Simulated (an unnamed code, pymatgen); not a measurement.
# Powder pattern of Al3AgP

Space group Pm-3m (no. 221), a = 4.6582 Å.

| site | atom | x | y | z |
| --- | --- | --- | --- | --- |
| 1a | Ag | 0 | 0 | 0 |
| 1b | P | 1/2 | 1/2 | 1/2 |
| 3c | Al | 1/2 | 0 | 1/2 |

A made-up structure: cell and coordinates come from a PBEsol relaxation of a made-up starting structure.

Give the powder pattern for neutrons of λ = 2.0775 Å, 2θ from 10° to 150° (lines of intensity 0.1 or more; isotropic B of 0.36 Å² (Ag), 0.42 Å² (P) and 0.63 Å² (Al)).

```
 2θ (°)   d (Å)      I       hkl
 25.770  4.6582    5.3       100
 36.765  3.2939   44.7       110
 45.441  2.6894   42.7       111
 52.972  2.3291   90.8       200
 59.818  2.0832    4.4       210
 66.216  1.9017   32.9       211
 78.206  1.6469  100.0       220
 83.976  1.5527    3.3  221, 300
 89.685  1.4731   22.7       310
 95.391  1.4045   43.0       311
101.152  1.3447   51.9       222
107.029  1.2920    2.1       320
113.098  1.2450   40.7       321
126.243  1.1646   39.1       400
133.682  1.1298    4.5  410, 322
142.196  1.0980   39.4  411, 330
```

The strongest lines are 220 at 78.21°, 200 at 52.97° and 222 at 101.15°. These are simulated lines (pymatgen; kinematic powder neutron diffraction, constant wavelength, bound coherent scattering lengths of natural elements, Lorentz factor 1/(sin² θ cos θ), nuclear scattering alone).

Intensity goes as |F|² × multiplicity × Lorentz factor, with F = Σ b exp(−B s²) × Σ exp 2πi(hx + ky + lz) over the elements, s = sin θ/λ (b in fm):

| hkl | s (Å⁻¹) | Ag: b·T × phase sum | P: b·T × phase sum | Al: b·T × phase sum | abs F | m | L | I |
| --- | --- | --- | --- | --- | --- | --- | --- | --- |
| 220 | 0.304 | 5.73 × (1.00) | 4.94 × (1.00) | 3.25 × (3.00) | 20.4 | 12 | 3.2 | 100.0 |
| 320 | 0.387 | 5.61 × (1.00) | 4.82 × (-1.00) | 3.14 × (-1.00) | 2.3 | 24 | 2.6 | 2.1 |
| 111 | 0.186 | 5.85 × (1.00) | 5.06 × (-1.00) | 3.37 × (3.00) | 10.9 | 8 | 7.3 | 42.7 |

For 220, |F| is 100 % of what all atoms in phase would give; for 320 it is 12 %.

Run times and hardware (Al3AgP), all on 4 threads of Arm Neoverse V1, shared host:

| program | run | level | atoms | k-mesh | cutoff | wall time |
| --- | --- | --- | --- | --- | --- | --- |
| pymatgen | neutron powder pattern | – | – | – | – | 1.3 s |
| unnamed code | cell relaxation | PBEsol | 5 | 6×6×6 | 420 eV | 5 s |

[Logs are printed without paths, hosts, clocks, repeated set-up lines and the standing remarks that a program may print on its own settings, such as how far it seeks lower states.]

[A formula made up here can match a known compound.]
